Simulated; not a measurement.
**ZrTeSe monolayer, Janus under biaxial strain in the plane of the sheet**

Wanted: the shifts of the zone-centre modes of ZrTeSe monolayer, Janus with strain.

Main program and level: unnamed code; DFT PBE, scalar-relativistic, plane waves, PAW; PAW set soft_1.

Most raw output is cut from this account.

**1. Starting point**

The cell holds 3 atoms: 1 Zr, 1 Se and 1 Te. Cell: a = 3.750 Å, b = 3.750 Å, c = 30.000 Å, α = 90.0°, β = 90.0°, γ = 120.0°. Vacuum lies along c. The height across the vacuum is the one that the program set for its solve, not the one typed.

**2. A rough relaxation first**

The start is far from rest, so a relaxation with loose tolerances brings it close first. The program lengthens the typed cell of 20.0 Å along the normal to 30.0 Å, as its cut-off of the electrostatics needs, and moves no atom.

Contents of input.yaml:

```yaml
crystal:
  lattice:
    - [3.75, 0.0, 0.0]
    - [-1.875, 3.2476, 0.0]
    - [0.0, 0.0, 20.0]
  atoms:
    - { symbol: Zr, position: [0.0, 0.0, 0.5] }
    - { symbol: Se, position: [0.333333, 0.666667, 0.575] }
    - { symbol: Te, position: [0.666667, 0.333333, 0.42] }
  periodic: [true, true, false]
kpoints:
  mp_grid: { grid: [6, 6, 1] }
hamiltonian:
  xc: pbe
  pseudopotentials: { kind: paw, paw: { folder: soft_1 } }
scf:
  occupations: { method: gaussian, width: 0.1 }
output:
  forces: true
  stress: true
  eigenvalues: true
relax:
  adjacent_minimum: "off"
  f_tol: 0.05
  max_steps: 80
  cell: { stress_2d_tol: 0.02 }
```

Run with:

```
$ dft run input.yaml --threads 4 --pin off --max-ram 16384MiB --backend cpu --events-out ev --progress --plain --runs-dir out
```

The job ended after 13 s (4 threads of Arm Neoverse V2, shared host; peak memory 0.69 GiB; 49 s of CPU time).

Step by step:

```csv
step,energy less that of the first step (eV),largest force component (eV/Å),volume (Å³)
1,0.0000,3.6756,365.36
2,-0.6333,0.6483,370.56
3,-0.6594,0.7943,384.13
4,-0.6960,0.1204,390.04
5,-0.6967,0.0141,389.18
6*,-0.6972,0.0140,389.18
```

Relaxation steps marked * repeat the geometry before them on a plane-wave basis chosen anew for their cell, so energy and pressure can jump there.

Forces are held to the 6 operations that the run works with; a distortion that breaks them can't arise in this run.

```csv
cell as run,before,after,change
a (Å),3.750,3.870,+3.2 %
b (Å),3.750,3.870,+3.2 %
```

The atoms that moved most (Å, along periodic axes as changes of fractional coordinates times the final cell, across vacuum about the mean position):

```csv
atom,dx,dy,dz,length
Te3,0.000,0.000,-0.199,0.199
Zr1,0.000,0.000,0.103,0.103
Se2,0.000,0.000,0.096,0.096
```

Final coordinates:

```xyz
3
Lattice="3.8703 0.0000 0.0000 -1.9352 3.3518 0.0000 0.0000 0.0000 30.0000" Properties=species:S:1:pos:R:3
Zr    0.0000    0.0000   10.1030
Se    0.0000    2.2345   11.5957
Te    1.9352    1.1173    8.2013
```

This step gave:

```yaml
gap_on_the_k_mesh: 0 eV
area_per_atom: 4.324 Å²
```

The relaxation ends with a largest force component of 0.014 eV/Å.

**3. Relaxation**

Harmonic phonons are second derivatives at a point where the forces vanish, and they are wanted at zero stress, so atoms and cell are relaxed first.

input.yaml, the sections that differ from step 2:

```yaml
crystal:
  lattice:
    - [3.870317254, 0.0, 0.0]
    - [-1.935158627, 3.3517930627, 0.0]
    - [0.0, 0.0, 30.0]
  atoms:
    - { symbol: Zr, position: [0.0, 0.0, 0.3367659596] }
    - { symbol: Se, position: [0.3333333333, 0.6666666667, 0.3865234776] }
    - { symbol: Te, position: [0.6666666667, 0.3333333333, 0.2733772295] }
  periodic: [true, true, false]
kpoints:
  mp_grid: { grid: [12, 12, 1] }
relax:
  adjacent_minimum: "off"
  f_tol: 0.005
  max_steps: 80
  cell: { stress_2d_tol: 0.02 }
# hamiltonian, scf, output: as in step 2
```

Elapsed: 31 s, on 4 threads; peak memory 0.79 GiB; 2 min of CPU time.

The steps of the relaxation:

```csv
step,energy less that of the first step (eV),largest force component (eV/Å),volume (Å³)
1,0.0000,0.0600,389.18
2,-0.0006,0.0992,392.57
3,-0.0015,0.0170,392.36
4,-0.0015,0.0050,392.90
5,-0.0015,0.0005,393.13
6*,-0.0016,0.0006,393.13
```

Relaxation steps marked * repeat the geometry before them on a plane-wave basis chosen anew for their cell, so energy and pressure can jump there.

The run keeps the 6 symmetry operations that it works with, so distortions that break them were not tested.

```csv
cell as run,before,after,change
a (Å),3.870,3.890,+0.5 %
b (Å),3.870,3.890,+0.5 %
```

The atoms that moved most (Å, along periodic axes as changes of fractional coordinates times the final cell, across vacuum about the mean position):

```csv
atom,dx,dy,dz,length
Te3,0.000,0.000,0.015,0.015
Se2,0.000,0.000,-0.014,0.014
```

Final coordinates:

```xyz
3
Lattice="3.8899 0.0000 0.0000 -1.9450 3.3688 0.0000 0.0000 0.0000 30.0000" Properties=species:S:1:pos:R:3
Zr    0.0000    0.0000   10.1021
Se    0.0000    2.2458   11.5816
Te    1.9450    1.1229    8.2162
```

This step gave:

```yaml
area_per_atom: 4.368 Å²
```

The relaxation ends with a largest force component of 5.6e-4 eV/Å.

**4. Tight relaxation**

Phonons need small forces and stress, so the relaxation is finished with tight tolerances on 12×12×1 k points.

Contents of input.yaml:

```yaml
crystal:
  lattice:
    - [3.8899197355, 0.0, 0.0]
    - [-1.9449598678, 3.3687693096, 0.0]
    - [0.0, 0.0, 30.0]
  atoms:
    - { symbol: Zr, position: [0.0, 0.0, 0.3367376552] }
    - { symbol: Se, position: [0.3333333333, 0.6666666667, 0.386054139] }
    - { symbol: Te, position: [0.6666666667, 0.3333333333, 0.2738748725] }
  periodic: [true, true, false]
kpoints:
  mp_grid: { grid: [12, 12, 1] }
hamiltonian:
  xc: pbe
  pseudopotentials: { kind: paw, paw: { folder: soft_1 } }
scf:
  occupations: { method: methfessel_paxton, width: 0.2 }
output:
  forces: true
  stress: true
  eigenvalues: true
  write_density: true
  write_potential: true
  elf: true
  volumetric_format: npy
relax:
  adjacent_minimum: "off"
  f_tol: 0.001
  max_steps: 60
  cell: { stress_2d_tol: 0.002 }
```

The job ended after 29 s (4 threads; peak memory 0.79 GiB; 1.8 min of CPU time).

Little changed from the start: no atom moved by 0.005 Å and no cell edge by 0.1 %.

Numbers from this step:

```yaml
area_per_atom: 4.366 Å²
```

ELF in the ac plane at fractional y = 0.333, with atoms of Te within 0.2 Å of it. It is the smooth field of the valence electrons, not physical close to the nuclei.

Values, 24 rows by 14 columns, each cell a mean:
```
0.00 0.00 0.00 0.00 0.00 0.00 0.00 0.00 0.00 0.00 0.00 0.00 0.00 0.00
0.00 0.00 0.00 0.00 0.00 0.00 0.00 0.00 0.00 0.00 0.00 0.00 0.00 0.00
0.00 0.00 0.00 0.00 0.00 0.00 0.00 0.00 0.00 0.00 0.00 0.00 0.00 0.00
0.00 0.00 0.00 0.00 0.00 0.00 0.00 0.00 0.00 0.00 0.00 0.00 0.00 0.00
0.00 0.00 0.00 0.00 0.00 0.00 0.00 0.00 0.00 0.00 0.00 0.00 0.00 0.00
0.00 0.00 0.00 0.00 0.00 0.00 0.00 0.00 0.00 0.00 0.00 0.00 0.00 0.00
0.00 0.00 0.00 0.00 0.00 0.00 0.00 0.00 0.00 0.00 0.00 0.00 0.00 0.00
0.00 0.00 0.00 0.00 0.00 0.00 0.00 0.00 0.00 0.00 0.00 0.00 0.00 0.00
0.00 0.00 0.00 0.00 0.00 0.00 0.00 0.00 0.00 0.00 0.00 0.00 0.00 0.00
0.00 0.00 0.00 0.00 0.00 0.00 0.00 0.00 0.00 0.00 0.00 0.00 0.00 0.00
0.00 0.00 0.00 0.00 0.00 0.00 0.00 0.00 0.00 0.00 0.00 0.00 0.00 0.00
0.00 0.00 0.00 0.00 0.00 0.00 0.00 0.00 0.00 0.00 0.00 0.00 0.00 0.00
0.01 0.02 0.03 0.02 0.02 0.01 0.00 0.00 0.00 0.00 0.00 0.00 0.00 0.01
0.28 0.37 0.41 0.39 0.32 0.20 0.10 0.03 0.01 0.00 0.00 0.01 0.06 0.14
0.67 0.74 0.76 0.75 0.69 0.56 0.37 0.14 0.05 0.03 0.04 0.09 0.27 0.49
0.26 0.30 0.32 0.30 0.27 0.23 0.20 0.17 0.17 0.17 0.17 0.16 0.18 0.21
0.35 0.21 0.13 0.16 0.29 0.45 0.53 0.52 0.47 0.44 0.46 0.50 0.53 0.50
0.60 0.36 0.17 0.26 0.52 0.63 0.53 0.33 0.18 0.12 0.14 0.27 0.47 0.60
0.31 0.10 0.03 0.06 0.23 0.51 0.66 0.73 0.74 0.74 0.74 0.74 0.70 0.59
0.02 0.01 0.00 0.00 0.02 0.06 0.13 0.22 0.27 0.29 0.28 0.24 0.16 0.09
0.00 0.00 0.00 0.00 0.00 0.00 0.00 0.01 0.01 0.01 0.01 0.01 0.00 0.00
0.00 0.00 0.00 0.00 0.00 0.00 0.00 0.00 0.00 0.00 0.00 0.00 0.00 0.00
0.00 0.00 0.00 0.00 0.00 0.00 0.00 0.00 0.00 0.00 0.00 0.00 0.00 0.00
0.00 0.00 0.00 0.00 0.00 0.00 0.00 0.00 0.00 0.00 0.00 0.00 0.00 0.00
```
Columns run along a (3.9 Å), rows up along c (30.0 Å). Atoms in or near the plane, at fractional coordinates: Te at (0.67, 0.27).

Valence density in the ac plane at fractional y = 0.333, with atoms of Te within 0.2 Å of it. It is the smooth field of the valence electrons, not physical close to the nuclei.

Ten steps, logarithmic in the rise over the least value, from '0' (0 e/Å³) to '9' (10 e/Å³), each cell a mean:
```
00000000000000
00000000000000
00000000000000
00000000000000
00000000000000
00000000000000
00000000000000
00000000000000
00000000000000
00000000000000
00000000000000
00000000000000
00000000000000
00000000000000
22332210000011
22332211111111
22112233555432
21112347999753
00000012222211
00000000000000
00000000000000
00000000000000
00000000000000
00000000000000
```
Columns run along a (3.9 Å), rows up along c (30.0 Å). Atoms in or near the plane, at fractional coordinates: Te at (0.67, 0.27).

Electrostatic potential energy in the ac plane at fractional y = 0.333, with atoms of Te within 0.2 Å of it. With pseudopotentials it is smooth inside the atoms' cores, unlike the true potential.

Values in eV, 24 rows by 14 columns, each cell a mean:
```
  0   0   0   0   0   0   0   0   0   0   0   0   0   0
  0   0   0   0   0   0   0   0   0   0   0   0   0   0
  0   0   0   0   0   0   0   0   0   0   0   0   0   0
  0   0   0   0   0   0   0   0   0   0   0   0   0   0
  0   0   0   0   0   0   0   0   0   0   0   0   0   0
  0   0   0   0   0   0   0   0   0   0   0   0   0   0
  0   0   0   0   0   0   0   0   0   0   0   0   0   0
  0   0   0   0   0   0   0   0   0   0   0   0   0   0
  0   0   0   0   0   0   0   0   0   0   0   0   0   0
  0   0   0   0   0   0   0   0   0   0   0   0   0   0
  0   0   0   0   0   0   0   0   0   0   0   0   0   0
  0   0   0   0   0   0   0   0   0   0   0   0   0   0
  0   0   0   0   0   0   0   0   0   0   0   0   0   0
 -1  -1  -1  -1  -1   0   0   0   0   0   0   0   0   0
 -4  -6  -7  -6  -5  -3  -2  -1  -1  -1  -1  -1  -2  -3
 -8 -11 -11 -11  -9  -6  -5  -3  -2  -2  -2  -3  -4  -6
 -6  -7  -8  -7  -7  -7  -8  -9 -10 -10 -10  -9  -8  -7
 -5  -2  -2  -2  -4  -9 -13 -13 -10  -5  -7 -12 -13 -11
 -1  -1   0   0  -1  -1  -3  -4  -5  -6  -5  -5  -3  -2
  0   0   0   0   0   0   0   0   0   0   0   0   0   0
  0   0   0   0   0   0   0   0   0   0   0   0   0   0
  0   0   0   0   0   0   0   0   0   0   0   0   0   0
  0   0   0   0   0   0   0   0   0   0   0   0   0   0
  0   0   0   0   0   0   0   0   0   0   0   0   0   0
```
Columns run along a (3.9 Å; values clipped at the 3rd and 97th percentile), rows up along c (30.0 Å). Atoms in or near the plane, at fractional coordinates: Te at (0.67, 0.27).

The largest force component left is 0.084 meV/Å, within the tolerances set.

**5. Zone-centre response at rest**

Phonons follow from the second derivative of the energy, found here by linear response.

The modes at rest are the reference of the series.

input.yaml, the sections that differ from step 4:

```yaml
crystal:
  lattice:
    - [3.8889826561, 0.0, 0.0]
    - [-1.9444913281, 3.3679577751, 0.0]
    - [0.0, 0.0, 30.0]
  atoms:
    - { symbol: Zr, position: [0.0, 0.0, 0.3367355021] }
    - { symbol: Se, position: [0.3333333333, 0.6666666667, 0.3860760934] }
    - { symbol: Te, position: [0.6666666667, 0.3333333333, 0.2738550712] }
  periodic: [true, true, false]
output:
  eigenvalues: true
phonons:
  method: dfpt
# kpoints, hamiltonian, scf: as in step 4
# relax: removed
```

The job ended after 99 s (4 threads; peak memory 1.9 GiB).

Numbers from this step:

| Quantity | Value |
| --- | --- |
| sum-rule residual before enforcement | 1.11e-4 eV/Å² |
| point group | 3m |
| highest optical mode at the zone centre (no LO-TO term) | 236.3 cm⁻¹ |
| lowest optical zone-centre mode | 93.25 cm⁻¹ |

Patterns of degenerate modes are one choice out of their space. Modes at Γ, with each element's share of the kinetic energy:

```csv
mode,frequency (cm⁻¹),symmetry,Zr %,Se %,Te %
1,0.0,acoustic,31,27,43
2,0.0,acoustic,31,27,43
3,0.0,acoustic,31,27,43
4,93.2,E,35,9,55
5,93.2,E,35,9,55
6,142.8,E,34,64,2
7,142.8,E,34,64,2
8,153.7,A1,3,50,48
9,236.3,A1,67,24,9
```

Displacements in mode 4 (93.2 cm⁻¹), the largest set to 1:
```
Zr1  0.24 -0.94  0.00
Se2  0.13 -0.52  0.00
Te3 -0.25  1.00  0.00
```

Displacements in mode 9 (236.3 cm⁻¹), the largest set to 1:
```
Zr1  0.00  0.00  1.00
Se2  0.00  0.00 -0.64
Te3  0.00  0.00 -0.32
```

Before it was imposed, the acoustic sum rule was missed by 1.1e-4 eV/Å². Small misses are needed for a sound result but don't prove that mesh and cutoff are converged. The lowest optical mode is real, 93.2 cm⁻¹.

**6. A member of the series: biaxial strain of +5 % in the plane of the sheet**

The cell takes a biaxial strain of +5 % in the plane of the sheet. The cell is held, and the atoms relax in it.

input.yaml, the sections that differ from step 5:

```yaml
crystal:
  lattice:
    - [4.0834317889, 0.0, 0.0]
    - [-2.0417158945, 3.5363556638, 0.0]
    - [0.0, 0.0, 30.0]
  atoms:
    - { symbol: Zr, position: [0.0, 0.0, 0.3369330758] }
    - { symbol: Se, position: [0.3333333333, 0.6666666667, 0.3834386275] }
    - { symbol: Te, position: [0.6666666667, 0.3333333333, 0.2762949634] }
  periodic: [true, true, false]
output:
  forces: true
  stress: true
  eigenvalues: true
relax:
  adjacent_minimum: "off"
  f_tol: 0.001
  max_steps: 60
# kpoints, hamiltonian, scf: as in step 5
# phonons: removed
```

Elapsed: 21 s, on 4 threads; peak memory 0.84 GiB; 81 s of CPU time.

Relaxation path:

```csv
step,energy less that of the first step (eV),largest force component (eV/Å)
1,0.0000,0.1464
2,0.0050,0.2561
3,-0.0026,0.0047
4,-0.0026,0.0002
```

Relaxation step 2 was tried and not accepted.

The run keeps the 6 symmetry operations that it works with, so distortions that break them were not tested.

The atoms that moved most (Å):

```csv
atom,dx,dy,dz,length
Se2,0.000,0.000,-0.020,0.020
Te3,0.000,0.000,0.018,0.018
```

The relaxed structure:

```xyz
3
Lattice="4.0834 0.0000 0.0000 -2.0417 3.5364 0.0000 0.0000 0.0000 30.0000" Properties=species:S:1:pos:R:3
Zr    0.0000    0.0000   10.1099
Se    0.0000    2.3576   11.4836
Te    2.0417    1.1788    8.3065
```

This step gave:

```
gap on the k-mesh : 0.3954 eV
area per atom     : 4.813 Å²
```

The largest force component left is 0.25 meV/Å.

**7. Modes of this member: biaxial strain of +5 % in the plane of the sheet**

The zone-centre modes follow for biaxial strain of +5 % in the plane of the sheet.

input.yaml, the sections that differ from step 6:

```yaml
crystal:
  lattice:
    - [4.0834317889, 0.0, 0.0]
    - [-2.0417158945, 3.5363556638, 0.0]
    - [0.0, 0.0, 30.0]
  atoms:
    - { symbol: Zr, position: [0.0, 0.0, 0.3369961914] }
    - { symbol: Se, position: [0.3333333333, 0.6666666667, 0.3827874086] }
    - { symbol: Te, position: [0.6666666667, 0.3333333333, 0.2768830667] }
  periodic: [true, true, false]
scf:
  occupations: { method: fixed }
output:
  eigenvalues: true
phonons:
  method: dfpt
# kpoints, hamiltonian: as in step 6
# relax: removed
```

Run time: 1.8 min. Hardware: 4 threads; peak memory 2.1 GiB; 7 min of CPU time.

This step gave:

| Item | Value |
| --- | --- |
| gap on the k-mesh | 0.3957 eV |
| sum-rule residual before enforcement | 9.68e-5 eV/Å² |
| highest optical mode at the zone centre (no LO-TO term) | 210.1 cm⁻¹ |
| lowest optical zone-centre mode | 83.82 cm⁻¹ |

[end of part 1 of 2]

[Logs are printed without paths, hosts, clocks, repeated set-up lines and the standing remarks that a program may print on its own settings, such as how far it seeks lower states.]

[Hosts, paths, dates, database ids (printed as entryN), source tags and the programs' standing remarks are cut or masked in the printed files.]
